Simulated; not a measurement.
# TiGe (model cell, started as wurtzite): phonon inputs changed, part 2 of 2

Wanted: the effect of changed and faulty phonon settings on TiGe (model cell, started as wurtzite).

DFT PBE, scalar-relativistic, plane waves, PAW.

So far, highest frequency on the path or at a solved wavevector (cm⁻¹): step 3 (the dispersion) 318.

The structure was built from a prototype and need not be the compound's stable phase.

**4. Test: a larger cell**

The change under test: a larger cell. A larger cell should soften most modes. Against the base run the input also has a cap on SCF iterations.

File input.yaml:

```yaml
crystal:
  lattice:
    - [4.7159717516, 3.4045e-06, 0.0]
    - [-2.3579888242, 4.0841496381, 0.0]
    - [0.0, 0.0, 5.3676162374]
  atoms:
    - { symbol: Ti, position: [0.3333333333, 0.6666666667, -0.0625] }
    - { symbol: Ti, position: [0.6666666667, 0.3333333333, 0.4375] }
    - { symbol: Ge, position: [0.3333333333, 0.6666666667, 0.4375] }
    - { symbol: Ge, position: [0.6666666667, 0.3333333333, 0.9375] }
kpoints:
  mp_grid: { grid: [10, 10, 8] }
hamiltonian:
  xc: pbe
scf:
  occupations: { method: methfessel_paxton, width: 0.15 }
  max_iter: 90
output:
  eigenvalues: true
phonons:
  method: dfpt
  qmesh: [2, 2, 2]
  temperatures: { t_max: 1000, t_step: 50 }
  qpath:
    path:
      - [[0.0, 0.0, 0.0], [0.5, 0.0, 0.0], [0.33333333, 0.33333333, 0.0], [0.0, 0.0, 0.0], [0.0, 0.0, 0.5], [0.5, 0.0, 0.5], [0.33333333, 0.33333333, 0.5], [0.0, 0.0, 0.5]]
      - [[0.5, 0.0, 0.5], [0.5, 0.0, 0.0]]
      - [[0.33333333, 0.33333333, 0.5], [0.33333333, 0.33333333, 0.0]]
    npoints: 10
```

Launch:

```
$ dft run input.yaml --threads 4 --pin off --max-ram 7168MiB --backend cpu --events-out ev --progress --plain --runs-dir out
```

Numbers of over 12 decimals in the logs are rounded to 6 here.

The program printed:

```text
Warning: phonons: the dynamical matrix that this run interpolates holds no multipole term above the dipole-dipole one, and a site of this crystal is no centre of inversion, so its interpolated transverse optical and acoustic branches and sound speeds can stay off near Gamma, and the density of states and the thermodynamics with them. What a run solves at a wave vector of phonons.qpoints, Gamma apart, where the deck admits one, is free of this, and under fd what a larger phonons.supercell samples
Engine: dft, x86_64-unknown-linux-gnu
Pseudopotentials: kind: paw
Pseudopotential: Ti, paw, valence charge 12, recommended cutoff 420 eV (normal), Ti.paw
Pseudopotential: Ge, paw, valence charge 14, recommended cutoff 420 eV (normal), Ge.paw
Functional definition: PBE
  parameter kappa = 0.804
  parameter beta = 0.066725
  exchange = pbe_x(kappa = kappa, mu = beta*pi^2/3)
  correlation = pbe_c(beta = beta)
Crystal: 4 atoms, lattice volume = 103.384 Å³
Basis set: ecut = 420 eV, 2015 PW (Γ), exchange–correlation on 64×64×80 points (8 copies of the dense FFT grid, shifted against one another)
Bands: 32, of which v1, the nominal top of the filled ones, is band 26 counted from 1 (25 counted from 0)
Symmetry: 24 space group operations
k-points: 70 of 800
Non-local potential: Ti, projectors of the file, l = 0: 3, l = 1: 2, l = 2: 3, l = 3: 1
Non-local potential: Ge, projectors of the file, l = 0: 2, l = 1: 2, l = 2: 3, l = 3: 1
PAW form: soft (Blöchl's): semilocal exchange-correlation on the pseudo side does not see the compensation charge
PAW one-centre angular grid: Ti, 590 points (default); XC on 64 Gauss nodes
PAW one-centre angular grid: Ge, 590 points (default); XC on 64 Gauss nodes
Initial density: superposition of atomic densities (neutral atoms: chi_scale 0, normalization atom), corrected by the library's trained network
Initial wavefunctions: pseudopotential atomic-orbital guess
Functional: x = pbe(κ = 0.804, μ = 0.219515), c = pbe(β = 0.066725)
SCF iter   1: F=—  HF=-13589.338356 eV  |F-HF|=—  |Δ(HF+E_count)|=         —  Δρ=6.70e-3  dr2=4.74e-2  ethr=1.77e-3  ⟨swp⟩=5.0  Hψ=8625  notcnv=0
preconditioner: auto → LDOS  [metal: Δε(μ)=0.016 eV  Ē_g=4.233 eV  σ=0.150 eV  W_gap=0.09  n_scr=22 (ndim 8)  ℏωp=14.6 eV  f_vac=0.081  D(μ)=0.96/eV (n_scr^D=2)  β→1.0]
SCF iter   2: F=—  HF=-13589.352212 eV  |F-HF|=—  |Δ(HF+E_count)|=   1.39e-2  S|Δr|=    0.00e0  Δρ=1.00e-2  dr2=1.48e-1  ethr=9.12e-5  ⟨swp⟩=2.0  Hψ=5019  notcnv=0  defer=21
SCF iter   3: F=—  HF=-13589.328178 eV  |F-HF|=—  |Δ(HF+E_count)|=   2.40e-2  S|Δr|=    0.00e0  Δρ=2.98e-3  dr2=1.24e-2  ethr=9.12e-5  ⟨swp⟩=2.0  Hψ=4298  notcnv=0  defer=21
SCF iter   4: F=—  HF=-13589.325906 eV  |F-HF|=—  |Δ(HF+E_count)|=   2.27e-3  S|Δr|=    0.00e0  Δρ=4.07e-4  dr2=2.32e-4  ethr=2.39e-5  ⟨swp⟩=2.0  Hψ=2587  notcnv=0  defer=21
SCF iter   5: F=—  HF=-13589.325893 eV  |F-HF|=—  |Δ(HF+E_count)|=   1.28e-5  S|Δr|=    0.00e0  Δρ=4.56e-5  dr2=1.26e-6  ethr=4.46e-7  ⟨swp⟩=2.5  Hψ=3881  notcnv=0  defer=21
SCF iter   6: F=—  HF=-13589.325896 eV  |F-HF|=—  |Δ(HF+E_count)|=   2.89e-6  S|Δr|=    0.00e0  Δρ=1.35e-5  dr2=1.16e-7  ethr=2.43e-9  ⟨swp⟩=2.0  Hψ=4098  notcnv=0
SCF iter   7: F=—  HF=-13589.325896 eV  |F-HF|=—  |Δ(HF+E_count)|=   2.71e-8  S|Δr|=    0.00e0  Δρ=3.48e-6  dr2=8.43e-9  ethr=2.23e-10  ⟨swp⟩=2.0  Hψ=3482  notcnv=0
SCF iter   8: F=—  HF=-13589.325896 eV  |F-HF|=—  |Δ(HF+E_count)|=   5.47e-9  S|Δr|=    0.00e0  Δρ=9.27e-7  dr2=1.22e-9  ethr=1.62e-11  ⟨swp⟩=2.0  Hψ=3481  notcnv=0
SCF iter   9: F=—  HF=-13589.325896 eV  |F-HF|=—  |Δ(HF+E_count)|=  2.82e-10  S|Δr|=    0.00e0  Δρ=1.44e-7  dr2=1.88e-11  ethr=2.34e-12  ⟨swp⟩=2.0  Hψ=2724  notcnv=0
SCF iter  10: F=-13589.325896 eV  HF=-13589.325896 eV  |F-HF|=1.82e-12  |Δ(HF+E_count)|=  1.64e-11  S|Δr|=    0.00e0  Δρ=1.24e-8  dr2=1.33e-13  ethr=1.00e-12  ⟨swp⟩=5.8  Hψ=8873  notcnv=0
the search or the solves at the SCF's close seem to have found levels that the self-consistency loop had missed (the run counts 1). By its estimate they hold under 1e-12 electrons; where the run keeps them, the occupations were computed again with them
SCF 1 converged in 10 iterations: F = -13589.325896 eV  dr2 = 1.33e-13
[...]
eigensolver tolerance schedule: the retry pair's looser diagonalisation over-reported the residual by 500825.30 of it (diagonalisation noise at an unbounded share of the residual, at the tolerance the schedule requests for it); recorded, not acted on — ethr = c·dr2/N_el stays at c = 1.0e-1
[...]
SCF 2 converged in 4 iterations: F = -13589.325896 eV  dr2 = 9.07e-12
phonons: the bands overlap, so this run is a metal and interpolates without the dipole-dipole term. If the crystal is really an insulator or semiconductor, its LO-TO splitting is missing
NSCF: frozen V_eff on 70 k-points
NSCF: frozen V_eff on 260 k-points
DFPT response loops at q = (0, 0, 0) (fractional): preconditioner auto → Kerker (q_TF=auto, 2.433 Å⁻¹) (partly filled bands, converged f_vac=0.082); β = 1.00, the filter's whole step (`scf.mixing.beta` (0.50) is not read by the response loops under this deck's `scf.mixing.preconditioner`; to damp them name `kerker` or `kerker_dos`, under which they read `scf.mixing.beta`, and type it under 1.00, their step now; both keys bind the ground state too); Broyden in place of MSR1
NSCF: frozen V_eff on 520 k-points
DFPT response loops at q = (0, 0, -0.5) (fractional): mixed as the last ones told, above
NSCF: frozen V_eff on 520 k-points
DFPT response loops at q = (0, -0.5, 0) (fractional): mixed as the last ones told, above
```

Wall time 61 s (4 threads of AMD EPYC 9R45, shared host); peak memory 2.3 GiB.

The run was cut off at the time limit after its SCF cycle had converged; no result of it is taken.

The program's message: “Warning: rende”

The fault put into the input: a cell 6 % too long on each side.

**5. Test: Gaussian smearing 0.01 eV**

The change under test: Gaussian smearing 0.01 eV. Smearing changes how the states near the Fermi level or the gap screen a displacement.

input.yaml: that of step 4 with these lines changed.

```diff
@@ -2,5 +2,5 @@
   lattice:
-    - [4.7159717516, 3.4045e-06, 0.0]
-    - [-2.3579888242, 4.0841496381, 0.0]
-    - [0.0, 0.0, 5.3676162374]
+    - [4.4490299543, 3.2118e-06, 0.0]
+    - [-2.2245177587, 3.8529713567, 0.0]
+    - [0.0, 0.0, 5.0637889032]
   atoms:
@@ -15,4 +15,3 @@
 scf:
-  occupations: { method: methfessel_paxton, width: 0.15 }
-  max_iter: 90
+  occupations: { method: gaussian, width: 0.01 }
 output:
```

The program printed:

```text
Warning: phonons: the dynamical matrix that this run interpolates holds no multipole term above the dipole-dipole one, and a site of this crystal is no centre of inversion, so its interpolated transverse optical and acoustic branches and sound speeds can stay off near Gamma, and the density of states and the thermodynamics with them. What a run solves at a wave vector of phonons.qpoints, Gamma apart, where the deck admits one, is free of this, and under fd what a larger phonons.supercell samples
Engine: dft, x86_64-unknown-linux-gnu
Pseudopotentials: kind: paw
Pseudopotential: Ti, paw, valence charge 12, recommended cutoff 420 eV (normal), Ti.paw
Pseudopotential: Ge, paw, valence charge 14, recommended cutoff 420 eV (normal), Ge.paw
Functional definition: PBE
  parameter kappa = 0.804
  parameter beta = 0.066725
  exchange = pbe_x(kappa = kappa, mu = beta*pi^2/3)
  correlation = pbe_c(beta = beta)
Crystal: 4 atoms, lattice volume = 86.803 Å³
Basis set: ecut = 420 eV, 1727 PW (Γ), exchange–correlation on 60×60×80 points (8 copies of the dense FFT grid, shifted against one another)
Bands: 32, of which v1, the nominal top of the filled ones, is band 26 counted from 1 (25 counted from 0)
Symmetry: 24 space group operations
k-points: 70 of 800
Non-local potential: Ti, projectors of the file, l = 0: 3, l = 1: 2, l = 2: 3, l = 3: 1
Non-local potential: Ge, projectors of the file, l = 0: 2, l = 1: 2, l = 2: 3, l = 3: 1
PAW form: soft (Blöchl's): semilocal exchange-correlation on the pseudo side does not see the compensation charge
PAW one-centre angular grid: Ti, 590 points (default); XC on 64 Gauss nodes
PAW one-centre angular grid: Ge, 590 points (default); XC on 64 Gauss nodes
Initial density: superposition of atomic densities (neutral atoms: chi_scale 0, normalization atom), corrected by the library's trained network
Initial wavefunctions: pseudopotential atomic-orbital guess
Functional: x = pbe(κ = 0.804, μ = 0.219515), c = pbe(β = 0.066725)
SCF iter   1: F=—  HF=-13589.933840 eV  |F-HF|=—  |Δ(HF+E_count)|=         —  Δρ=5.69e-3  dr2=2.66e-2  ethr=1.77e-3  ⟨swp⟩=6.1  Hψ=8930  notcnv=0
preconditioner: auto → LDOS  [insulator: Δε(μ)=0.032 eV  Ē_g=16.011 eV  σ=0.010 eV  W_gap=0.76  n_scr=22 (ndim 8)  ℏωp=23.9 eV  f_vac=0.051  D(μ)=1.56/eV (n_scr^D=8)  ε∞_Penn≈3.2  β→1.0]
SCF iter   2: F=—  HF=-13589.932597 eV  |F-HF|=—  |Δ(HF+E_count)|=   1.24e-3  Δρ=5.41e-3  dr2=3.00e-2  ethr=5.11e-5  ⟨swp⟩=2.9  Hψ=5236  notcnv=0  defer=133
SCF iter   3: F=—  HF=-13589.926479 eV  |F-HF|=—  |Δ(HF+E_count)|=   6.12e-3  Δρ=1.93e-3  dr2=4.35e-3  ethr=5.11e-5  ⟨swp⟩=3.3  Hψ=3541  notcnv=0  defer=133
SCF iter   4: F=—  HF=-13589.925606 eV  |F-HF|=—  |Δ(HF+E_count)|=   8.73e-4  Δρ=3.10e-4  dr2=1.08e-4  ethr=8.37e-6  ⟨swp⟩=2.0  Hψ=2842  notcnv=0  defer=133
SCF iter   5: F=—  HF=-13589.925596 eV  |F-HF|=—  |Δ(HF+E_count)|=   1.00e-5  Δρ=4.08e-5  dr2=9.95e-7  ethr=2.08e-7  ⟨swp⟩=2.1  Hψ=2678  notcnv=0  defer=133
SCF iter   6: F=—  HF=-13589.925595 eV  |F-HF|=—  |Δ(HF+E_count)|=   1.70e-6  Δρ=1.13e-5  dr2=8.05e-8  ethr=1.91e-9  ⟨swp⟩=2.0  Hψ=3410  notcnv=0  defer=133
SCF iter   7: F=—  HF=-13589.925595 eV  |F-HF|=—  |Δ(HF+E_count)|=   7.42e-9  Δρ=2.66e-6  dr2=4.74e-9  ethr=1.55e-10  ⟨swp⟩=2.0  Hψ=3368  notcnv=0  defer=133
SCF iter   8: F=—  HF=-13589.925595 eV  |F-HF|=—  |Δ(HF+E_count)|=   2.42e-9  Δρ=5.21e-7  dr2=1.96e-10  ethr=9.11e-12  ⟨swp⟩=2.0  Hψ=2530  notcnv=0  defer=133
SCF iter   9: F=-13589.925595 eV  HF=-13589.925595 eV  |F-HF|=7.28e-12  |Δ(HF+E_count)|=  8.37e-11  Δρ=6.67e-8  dr2=4.01e-12  ethr=1.00e-12  ⟨swp⟩=8.0  Hψ=11126  notcnv=0
SCF 1 converged in 9 iterations: F = -13589.925595 eV  dr2 = 4.01e-12
[...]
eigensolver tolerance schedule: the retry pair's looser diagonalisation over-reported the residual by 540723.25 of it (diagonalisation noise at an unbounded share of the residual, at the tolerance the schedule requests for it); recorded, not acted on — ethr = c·dr2/N_el stays at c = 1.0e-1
[...]
SCF 2 converged in 5 iterations: F = -13589.925595 eV  dr2 = 6.93e-12
phonons: the bands overlap, so this run is a metal and interpolates without the dipole-dipole term. If the crystal is really an insulator or semiconductor, its LO-TO splitting is missing
NSCF: frozen V_eff on 70 k-points
NSCF: frozen V_eff on 260 k-points
DFPT response loops at q = (0, 0, 0) (fractional): preconditioner auto → Kerker (q_TF=auto, 2.505 Å⁻¹) (partly filled bands, converged f_vac=0.052); β = 1.00, the filter's whole step (`scf.mixing.beta` (0.50) is not read by the response loops under this deck's `scf.mixing.preconditioner`; to damp them name `kerker` or `kerker_dos`, under which they read `scf.mixing.beta`, and type it under 1.00, their step now; both keys bind the ground state too); Broyden in place of MSR1
NSCF: frozen V_eff on 520 k-points
DFPT response loops at q = (0, 0, -0.5) (fractional): mixed as the last ones told, above
NSCF: frozen V_eff on 520 k-points
DFPT response loops at q = (0, -0.5, 0) (fractional): mixed as the last ones told, above
```

Elapsed: 61 s, on 4 threads; peak memory 2 GiB.

The run was cut off at the time limit after its SCF cycle had converged; no result of it is taken.

The program's message: “Warning: rende”

**6. Test: Gaussian smearing 0.3 eV**

The change under test: Gaussian smearing 0.3 eV. Smearing changes how the states near the Fermi level or the gap screen a displacement.

input.yaml: that of step 5 with these lines changed.

```diff
@@ -15,3 +15,3 @@
 scf:
-  occupations: { method: gaussian, width: 0.01 }
+  occupations: { method: gaussian, width: 0.3 }
 output:
```

The program printed:

```text
Warning: phonons: the dynamical matrix that this run interpolates holds no multipole term above the dipole-dipole one, and a site of this crystal is no centre of inversion, so its interpolated transverse optical and acoustic branches and sound speeds can stay off near Gamma, and the density of states and the thermodynamics with them. What a run solves at a wave vector of phonons.qpoints, Gamma apart, where the deck admits one, is free of this, and under fd what a larger phonons.supercell samples
Engine: dft, x86_64-unknown-linux-gnu
Pseudopotentials: kind: paw
Pseudopotential: Ti, paw, valence charge 12, recommended cutoff 420 eV (normal), Ti.paw
Pseudopotential: Ge, paw, valence charge 14, recommended cutoff 420 eV (normal), Ge.paw
Functional definition: PBE
  parameter kappa = 0.804
  parameter beta = 0.066725
  exchange = pbe_x(kappa = kappa, mu = beta*pi^2/3)
  correlation = pbe_c(beta = beta)
Crystal: 4 atoms, lattice volume = 86.803 Å³
Basis set: ecut = 420 eV, 1727 PW (Γ), exchange–correlation on 60×60×80 points (8 copies of the dense FFT grid, shifted against one another)
Bands: 32, of which v1, the nominal top of the filled ones, is band 26 counted from 1 (25 counted from 0)
Symmetry: 24 space group operations
k-points: 70 of 800
Non-local potential: Ti, projectors of the file, l = 0: 3, l = 1: 2, l = 2: 3, l = 3: 1
Non-local potential: Ge, projectors of the file, l = 0: 2, l = 1: 2, l = 2: 3, l = 3: 1
PAW form: soft (Blöchl's): semilocal exchange-correlation on the pseudo side does not see the compensation charge
PAW one-centre angular grid: Ti, 590 points (default); XC on 64 Gauss nodes
PAW one-centre angular grid: Ge, 590 points (default); XC on 64 Gauss nodes
Initial density: superposition of atomic densities (neutral atoms: chi_scale 0, normalization atom), corrected by the library's trained network
Initial wavefunctions: pseudopotential atomic-orbital guess
Functional: x = pbe(κ = 0.804, μ = 0.219515), c = pbe(β = 0.066725)
SCF iter   1: F=—  HF=-13589.956728 eV  |F-HF|=—  |Δ(HF+E_count)|=         —  Δρ=5.23e-3  dr2=2.18e-2  ethr=1.77e-3  ⟨swp⟩=5.0  Hψ=8713  notcnv=0
preconditioner: auto → LDOS  [metal: Δε(μ)=0.003 eV  Ē_g=16.007 eV  σ=0.300 eV  W_gap=0.01  n_scr=22 (ndim 8)  ℏωp=23.9 eV  f_vac=0.051  D(μ)=1.21/eV (n_scr^D=2)  β→1.0]
SCF iter   2: F=—  HF=-13589.955132 eV  |F-HF|=—  |Δ(HF+E_count)|=   1.60e-3  Δρ=4.41e-3  dr2=1.89e-2  ethr=4.19e-5  ⟨swp⟩=2.1  Hψ=4569  notcnv=0
SCF iter   3: F=—  HF=-13589.950555 eV  |F-HF|=—  |Δ(HF+E_count)|=   4.58e-3  Δρ=9.24e-4  dr2=9.86e-4  ethr=3.63e-5  ⟨swp⟩=2.2  Hψ=3159  notcnv=0
SCF iter   4: F=—  HF=-13589.950383 eV  |F-HF|=—  |Δ(HF+E_count)|=   1.72e-4  Δρ=1.49e-4  dr2=1.14e-5  ethr=1.90e-6  ⟨swp⟩=2.1  Hψ=2782  notcnv=0
SCF iter   5: F=—  HF=-13589.950397 eV  |F-HF|=—  |Δ(HF+E_count)|=   1.36e-5  Δρ=2.95e-5  dr2=4.86e-7  ethr=2.20e-8  ⟨swp⟩=2.8  Hψ=4198  notcnv=0
SCF iter   6: F=—  HF=-13589.950394 eV  |F-HF|=—  |Δ(HF+E_count)|=   2.18e-6  Δρ=8.18e-6  dr2=6.28e-8  ethr=9.35e-10  ⟨swp⟩=2.0  Hψ=3509  notcnv=0
SCF iter   7: F=—  HF=-13589.950394 eV  |F-HF|=—  |Δ(HF+E_count)|=   3.13e-9  Δρ=1.38e-6  dr2=1.00e-9  ethr=1.21e-10  ⟨swp⟩=2.0  Hψ=3512  notcnv=0
SCF iter   8: F=—  HF=-13589.950394 eV  |F-HF|=—  |Δ(HF+E_count)|=   1.80e-9  Δρ=1.79e-7  dr2=1.73e-11  ethr=1.92e-12  ⟨swp⟩=2.0  Hψ=2815  notcnv=0
SCF iter   9: F=-13589.950394 eV  HF=-13589.950394 eV  |F-HF|=0.00e0  |Δ(HF+E_count)|=  3.46e-11  Δρ=1.88e-8  dr2=2.41e-13  ethr=1.00e-12  ⟨swp⟩=5.1  Hψ=8641  notcnv=0
SCF 1 converged in 9 iterations: F = -13589.950394 eV  dr2 = 2.41e-13
[...]
eigensolver tolerance schedule: the retry pair's looser diagonalisation over-reported the residual by 732546.40 of it (diagonalisation noise at an unbounded share of the residual, at the tolerance the schedule requests for it); recorded, not acted on — ethr = c·dr2/N_el stays at c = 1.0e-1
[...]
SCF 2 converged in 3 iterations: F = -13589.950394 eV  dr2 = 8.72e-12
phonons: the bands overlap, so this run is a metal and interpolates without the dipole-dipole term. If the crystal is really an insulator or semiconductor, its LO-TO splitting is missing
NSCF: frozen V_eff on 70 k-points
NSCF: frozen V_eff on 260 k-points
DFPT response loops at q = (0, 0, 0) (fractional): preconditioner auto → Kerker (q_TF=auto, 2.505 Å⁻¹) (partly filled bands, converged f_vac=0.052); β = 1.00, the filter's whole step (`scf.mixing.beta` (0.50) is not read by the response loops under this deck's `scf.mixing.preconditioner`; to damp them name `kerker` or `kerker_dos`, under which they read `scf.mixing.beta`, and type it under 1.00, their step now; both keys bind the ground state too); Broyden in place of MSR1
NSCF: frozen V_eff on 520 k-points
DFPT response loops at q = (0, 0, -0.5) (fractional): mixed as the last ones told, above
NSCF: frozen V_eff on 520 k-points
DFPT response loops at q = (0, -0.5, 0) (fractional): mixed as the last ones told, above
```

The job ended after 61 s (4 threads; peak memory 2.1 GiB).

The run was cut off at the time limit after its SCF cycle had converged; no result of it is taken.

The program's message: “Warning: rende”

**7. What came out**

- highest optical mode at the zone centre (no LO-TO term), base: 315 cm⁻¹
- lowest optical zone-centre mode, base: 103 cm⁻¹

In words: With a larger cell the run was stopped at its time limit after 61 s, which says nothing on the setting. With Gaussian smearing 0.01 eV the run was stopped at its time limit after 61 s, which says nothing on the setting. With Gaussian smearing 0.3 eV the run was stopped at its time limit after 61 s, which says nothing on the setting. The q mesh stands for a supercell only 8.9 Å across, so branches between the solved wavevectors are rough. The relaxed cell left the space group of the starting entry, even within 0.1 Å, so it may not be the phase that the entry, or a measurement on it, describes. With no gap, or one that is small against the smearing, the frequencies hang on the k mesh and the smearing, most of all near Kohn anomalies. The starting cell was built on a prototype and not taken from a measurement, so the phase need not exist. These are harmonic frequencies at zero temperature: anharmonic shifts, linewidths and thermal expansion are left out.

[Logs are printed without paths, hosts, clocks, repeated set-up lines and the standing remarks that a program may print on its own settings, such as how far it seeks lower states.]

[Hosts, paths, dates, database ids (printed as entryN), source tags and the programs' standing remarks are cut or masked in the printed files.]
